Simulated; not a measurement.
# Zn(0001) / 5.0 Å / 1 layer Tc(0001) / 4.5 Å / Zn(0001): current against voltage, part 2 of 2

Does scattering inside the middle film matter for Zn(0001) / 5.0 Å / 1 layer Tc(0001) / 4.5 Å / Zn(0001)?

unnamed code; plane-wave DFT, PBE, PAW files; density and current solved under bias between two reservoirs (Landauer), atoms on ideal sites; PAW set dft+soft_1.

So far. Step 2 (With a voltage probe of 25 meV): The biased cycles converged, and the potential of a lead differs from one period to the next by at most 58 meV, more than the few hundredths of an eV wanted.

### 3. Coherent transport alone

The probe is taken away, which leaves coherent transport: elastic scattering and the film's resonances stay, the loss of phase and energy in the film goes, and states bound in the film are filled by rule, by the side they lie on.

File input.yaml:

```yaml
crystal:
  lattice:
    - [2.6648, 0.0, 0.0]
    - [-1.3324, 2.307784496, 0.0]
    - [0.0, 0.0, 68.0203]
  atoms:
    - { symbol: Zn, position: [0.3333333333, 0.6666666667, 0.1029104547] }
    - { symbol: Zn, position: [0.6666666667, 0.3333333333, 0.1392723937] }
    - { symbol: Zn, position: [0.3333333333, 0.6666666667, 0.1756343327] }
    - { symbol: Zn, position: [0.6666666667, 0.3333333333, 0.2119962717] }
    - { symbol: Zn, position: [0.3333333333, 0.6666666667, 0.2483582107] }
    - { symbol: Zn, position: [0.6666666667, 0.3333333333, 0.2847201497] }
    - { symbol: Zn, position: [0.3333333333, 0.6666666667, 0.3210820887] }
    - { symbol: Zn, position: [0.6666666667, 0.3333333333, 0.3574440277] }
    - { symbol: Zn, position: [0.3333333333, 0.6666666667, 0.3938059667] }
    - { symbol: Zn, position: [0.6666666667, 0.3333333333, 0.4301679058] }
    - { symbol: Tc, position: [0.3333333333, 0.6666666667, 0.5036753734] }
    - { symbol: Zn, position: [0.6666666667, 0.3333333333, 0.5698320942] }
    - { symbol: Zn, position: [0.3333333333, 0.6666666667, 0.6061940333] }
    - { symbol: Zn, position: [0.6666666667, 0.3333333333, 0.6425559723] }
    - { symbol: Zn, position: [0.3333333333, 0.6666666667, 0.6789179113] }
    - { symbol: Zn, position: [0.6666666667, 0.3333333333, 0.7152798503] }
    - { symbol: Zn, position: [0.3333333333, 0.6666666667, 0.7516417893] }
    - { symbol: Zn, position: [0.6666666667, 0.3333333333, 0.7880037283] }
    - { symbol: Zn, position: [0.3333333333, 0.6666666667, 0.8243656673] }
    - { symbol: Zn, position: [0.6666666667, 0.3333333333, 0.8607276063] }
    - { symbol: Zn, position: [0.3333333333, 0.6666666667, 0.8970895453] }
kpoints:
  mp_grid: { grid: [8, 8, 1] }
hamiltonian:
  xc: pbe
  pseudopotentials: { kind: paw, paw: { Zn: "soft_1/Zn.paw" } }
scf:
  occupations: { method: fermi_dirac, width: 0.1 }
  max_iter: 80
output:
  current_voltage:
    leads: [[4, 6], [15, 17]]
    bias: [0.5]
    kmesh: [16, 16]
    de: 0.036
    electrode_ends: [9, 11]
  write_potential: true
  write_density: true
  volumetric_format: npy
```

Started as:

```sh
$ dft run input.yaml --threads 4 --pin off --max-ram 15360MiB --backend cpu --events-out ev --progress --plain --runs-dir out
```

Numbers of over 12 decimals in the logs are rounded to 6 here.

What it wrote:

```text
[...]
Crystal: 21 atoms, lattice volume = 418.310 Å³
Basis set: ecut = 500 eV, 10557 PW (Γ)
Bands: 153, of which v1, the nominal top of the filled ones, is band 128 counted from 1 (127 counted from 0)
Symmetry: 6 space group operations
[...]
k-points: 10 of 64 (time reversal used)
[...]
SCF iter   1: F=—  HF=-71787.273607 eV  |F-HF|=—  |Δ(HF+E_count)|=         —  Δρ=9.14e-2  dr2=1.41e3  ethr=3.10e-3  ⟨swp⟩=9.0  Hψ=7557  notcnv=0  defer=59
[...]
SCF iter  18: F=-71775.735830 eV  HF=-71775.735830 eV  |F-HF|=2.19e-8  |Δ(HF+E_count)|=   3.00e-9  Δρ=1.76e-6  dr2=2.43e-8  ethr=3.92e-11  ⟨swp⟩=12.5  Hψ=7091  notcnv=0
SCF 1 converged in 18 iterations: F = -71775.735830 eV  dr2 = 2.43e-8
[...]
bias +0 V, iteration  1: dr2 4.64e-2 eV, mean Fermi level 7.6697 eV
bias +0 V, iteration  2: dr2 1.04e-3 eV, mean Fermi level 7.6644 eV
bias +0 V, iteration  3: dr2 8.22e-4 eV, mean Fermi level 7.6664 eV
bias +0 V, iteration  4: dr2 5.93e-5 eV, mean Fermi level 7.6660 eV
bias +0 V, iteration  5: dr2 4.55e-6 eV, mean Fermi level 7.6658 eV
bias +0 V, iteration  6: dr2 6.74e-7 eV, mean Fermi level 7.6658 eV
bias +0 V, iteration  7: dr2 2.51e-7 eV, mean Fermi level 7.6658 eV
bias +0 V, iteration  8: dr2 2.16e-8 eV, mean Fermi level 7.6658 eV
bias +0.5 V, iteration  1: dr2 6.70e1 eV, mean Fermi level 7.7297 eV
bias +0.5 V, iteration  2: dr2 1.85e1 eV, mean Fermi level 7.6737 eV
bias +0.5 V, iteration  3: dr2 4.62e-1 eV, mean Fermi level 7.6644 eV
bias +0.5 V, iteration  4: dr2 1.92e-3 eV, mean Fermi level 7.6709 eV
bias +0.5 V, iteration  5: dr2 3.84e-3 eV, mean Fermi level 7.6723 eV
bias +0.5 V, iteration  6: dr2 2.48e-3 eV, mean Fermi level 7.6703 eV
bias +0.5 V, iteration  7: dr2 1.90e-4 eV, mean Fermi level 7.6705 eV
bias +0.5 V, iteration  8: dr2 1.07e-4 eV, mean Fermi level 7.6710 eV
bias +0.5 V, iteration  9: dr2 4.30e-5 eV, mean Fermi level 7.6711 eV
bias +0.5 V, iteration 10: dr2 4.81e-6 eV, mean Fermi level 7.6710 eV
bias +0.5 V, iteration 11: dr2 1.44e-7 eV, mean Fermi level 7.6711 eV
bias +0.5 V, iteration 12: dr2 4.02e-7 eV, mean Fermi level 7.6711 eV
bias +0.5 V, iteration 13: dr2 2.14e-8 eV, mean Fermi level 7.6711 eV
transmission: 129 of 1290 steps passed
transmission: 258 of 1290 steps passed
[...]
transmission: 1290 of 1290 steps passed
[...]
SCF converged after 18 iterations
Free energy (F): -71775.735830 eV
[...]
Internal energy: -71775.470092 eV  (E = F + TS)
E sigma→0 (E₀):  -71775.602961 eV
Entropy (-TS):   -0.265738 eV (-12.654 meV/atom)
Fermi energy:    7.669839 eV
[...]
--- Band table (eV; the first three rows and the last of 10) ---
  k-point 0: bands = [... 124 lower, 3.9241, 4.7123, 4.7366, 5.7117, 6.1682, 6.2834, 6.4899, 6.4899, ... 21 higher]
  k-point 1: bands = [... 124 lower, 4.2972, 5.3163, 5.3510, 6.0093, 6.1028, 6.6134, 6.7292, 7.0181, ... 21 higher]
  k-point 2: bands = [... 124 lower, 5.3876, 5.9911, 6.3799, 6.6713, 7.0099, 7.0838, 8.0707, 8.1184, ... 21 higher]
  k-point 9: bands = [... 124 lower, 7.9404, 7.9422, 7.9499, 7.9640, 8.0895, 9.0833, 9.0864, 9.1093, ... 21 higher]
--- Current–voltage curve ---
[...]
electrodes : end at 29.26 and 38.76 Å
  density    : 186 bands, filled at a thermal energy of 1.000e-1 eV; current at 300 K
[...]
At 0 V the conductance is 2.5300e-6 S, 4.1140e13 S/m².
  At 0.5 V, more electrons lie in bound states, which couple to no lead and are filled by their side, than have moved since 0 V: before a thin film that holds them the field can be low. See output.current_voltage.electrode_ends.
```

Wall time 5.3 min (4 threads of Arm Neoverse V2, shared host); peak memory 2.6 GiB; 19 min of CPU time.

This step gave:

```
conductance at 0 V                        : 4.11e13 S/m²
conductance at 0 V per cell               : 0.03265 G₀
current at 0.5 V                          : 9.23e-7 A
voltage drop at 0.5 V                     : 0.4921 V
I/V at the lowest positive bias, per cell : 0.02383 G₀
```

Cell area 6.150 Å². Table of current through one cell, I by bias:

| bias (V) | current through one cell, I (μA) |
| --- | --- |
| 0.000 | 0 |
| 0.500 | 0.923 |

Curves for up to five of the biases; the window between the two Fermi levels is ±V/2. Transmission per spin, zone mean against energy, zero at the mean Fermi level; read off at these points:

| energy (eV) | 0 V | 0.5 V |
| --- | --- | --- |
| -0.540 | - | 0.0162 |
| -0.504 | - | 0.0187 |
| -0.432 | - | 0.0267 |
| -0.396 | - | 0.0312 |
| -0.324 | - | 0.0309 |
| -0.288 | 0.0320 | 0.0307 |
| -0.216 | 0.0307 | 0.0298 |
| -0.180 | 0.0316 | 0.0296 |
| -0.144 | 0.0321 | 0.0275 |
| -0.108 | 0.0394 | 0.0243 |
| -0.072 | 0.0264 | 0.0216 |
| -0.036 | 0.0232 | 0.0207 |
| 0.000 | 0.0258 | 0.0232 |
| 0.036 | 0.0455 | 0.0160 |
| 0.072 | 0.0650 | 0.0165 |
| 0.144 | 0.0213 | 0.0186 |
| 0.180 | 0.0222 | 0.0207 |
| 0.216 | 0.0261 | 0.0238 |
| 0.288 | 0.0656 | 0.0448 |
| 0.324 | - | 0.0540 |
| 0.396 | - | 0.0454 |
| 0.432 | - | 0.0220 |
| 0.504 | - | 0.0155 |
| 0.540 | - | 0.0322 |

The open channels of the leads at 0 V, zone mean by energy, zero at the Fermi level:

| energy (eV) | channels left | channels right |
| --- | --- | --- |
| -0.288 | 0.730 | 0.730 |
| -0.252 | 0.730 | 0.730 |
| -0.216 | 0.730 | 0.730 |
| -0.180 | 0.730 | 0.730 |
| -0.144 | 0.730 | 0.730 |
| -0.108 | 0.684 | 0.684 |
| -0.072 | 0.684 | 0.684 |
| -0.036 | 0.684 | 0.684 |
| 0.000 | 0.660 | 0.660 |
| 0.036 | 0.660 | 0.660 |
| 0.072 | 0.660 | 0.660 |
| 0.108 | 0.660 | 0.660 |
| 0.144 | 0.637 | 0.637 |
| 0.180 | 0.637 | 0.637 |
| 0.216 | 0.637 | 0.637 |
| 0.252 | 0.602 | 0.602 |
| 0.288 | 0.566 | 0.566 |

The Hartree potential energy less that at 0 V, planar mean, 0.5 V by z:

| z (Å) | Hartree potential energy less that at 0 V, planar mean, 0.5 V (eV) |
| --- | --- |
| 0.0 | -0.00208 |
| 2.5 | 0.114 |
| 5.0 | 0.226 |
| 7.5 | 0.254 |
| 10.0 | 0.255 |
| 12.5 | 0.254 |
| 15.0 | 0.254 |
| 17.5 | 0.252 |
| 20.0 | 0.251 |
| 22.5 | 0.251 |
| 25.0 | 0.249 |
| 27.5 | 0.253 |
| 30.0 | 0.242 |
| 32.5 | -0.0316 |
| 35.0 | -0.0707 |
| 37.5 | -0.210 |
| 40.0 | -0.238 |
| 42.5 | -0.239 |
| 45.0 | -0.241 |
| 47.5 | -0.239 |
| 50.0 | -0.237 |
| 52.5 | -0.241 |
| 55.0 | -0.244 |
| 57.5 | -0.245 |
| 60.0 | -0.242 |
| 62.5 | -0.230 |
| 65.0 | -0.140 |
| 67.5 | -0.0260 |

The conductance at 0 V is 4.1e13 S/m², 2.6 % under the 4.2e13 S/m² of the last finished run.

### 4. What came out

```yaml
conductance_at_0_v_with_the_probe: 4.2e13 S/m²
current_density_at_0p5_v_with_the_probe: 2.08e13 A/m²
voltage_drop_at_0p5_v_with_the_probe: 0.485 V
```

With the voltage probe the junction passes 2.1e13 A/m² at 0.5 V and has a conductance of 4.2e13 S/m² at 0 V. With 0.034 G0 per surface cell the junction is in the tunnelling regime. 97.1 % of the bias falls between the cuts in the two leads at 0.5 V, the rest at the reservoirs. The leads' potential fails to repeat by up to 58 meV, more than the few hundredths of an eV wanted. On every other k-point the current with the probe differs by up to 52 % (at 0.5 V), so these currents give the order of magnitude alone. On every other k-point the current without the probe differs by up to 47 % (at 0.5 V), so the mesh isn't converged. With the voltage probe the current at 0.5 V is 1.38 times that of coherent transport alone, a difference no larger than the currents' own change on the half mesh. Tc(0001) is compressed by 2.7 % in plane to fit Zn(0001).

[Logs are printed without paths, hosts, clocks, repeated set-up lines and the standing remarks that a program may print on its own settings, such as how far it seeks lower states.]

[Hosts, paths, dates, database ids (printed as entryN), source tags and the programs' standing remarks are cut or masked in the printed files.]
